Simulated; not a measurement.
The compound is PdS2 (1T sheet).

The cell holds 3 atoms: 1 Pd and 2 S. Its edges and angles: a = 3.553 Å, b = 3.553 Å, c = 29.688 Å, α = 90.0°, β = 90.0°, γ = 120.0°. Vacuum lies along c.

```xyz
3
Lattice="0.0000 2.5121 2.5121 2.5121 -2.5121 0.0000 17.1403 17.1403 -17.1403" Properties=species:S:1:pos:R:3
Pd    5.4686    5.4686   -5.4686
S     7.8599    5.3478   -5.3478
S     5.5895    5.5895   -3.0774
```

The structure was relaxed with PBE. The structure was generated from a model, not taken from a measurement. The runs that relaxed it are not among those shown. The program's search for lower electronic states was switched off, so nothing shows that the state found is the lowest. PAW set soft_2, made with PBE.

A constrained-RPA run (non-magnetic PBE; Pd d + anion p, bands v9 to c2, 6×6×1 mesh, medium accuracy) builds 11 functions on bands 8.1 eV wide, with 18.0 electrons in the window. The bare on-site interaction is 17.7 eV and the bare J 0.67 eV.

Q: What U and J survive the screening?

On the Pd d shell, U = 7.89 eV (45 % of the bare value), U′ = 6.84 eV, J = 0.52 eV.

The parent state is non-magnetic and the interaction static (zero frequency); U depends on the window and the orbitals, so it belongs to this model alone. A window that holds the anion p bands defines a model with explicit ligands; its U belongs to that model and is not the U of DFT+U.

The run (SCF and constrained RPA, PBE, PdS2, 3 atoms, k-mesh 12×12×1, cutoff 420 eV, screening k-mesh 6×6×1) took 5.4 min on 8 threads of Arm Neoverse V2, shared host.

[Paths, hosts, dates, memory and timing lines, banners, echoed tables and standing remarks are left out of the program output.]

[Logs are printed without paths, hosts, clocks, repeated set-up lines and the standing remarks that a program may print on its own settings, such as how far it seeks lower states.]

[Runs of the session that timed out or met a known fault of the program may be left out.]

[Hosts, paths, dates, database ids (printed as entryN), source tags and the programs' standing remarks are cut or masked in the printed files.]
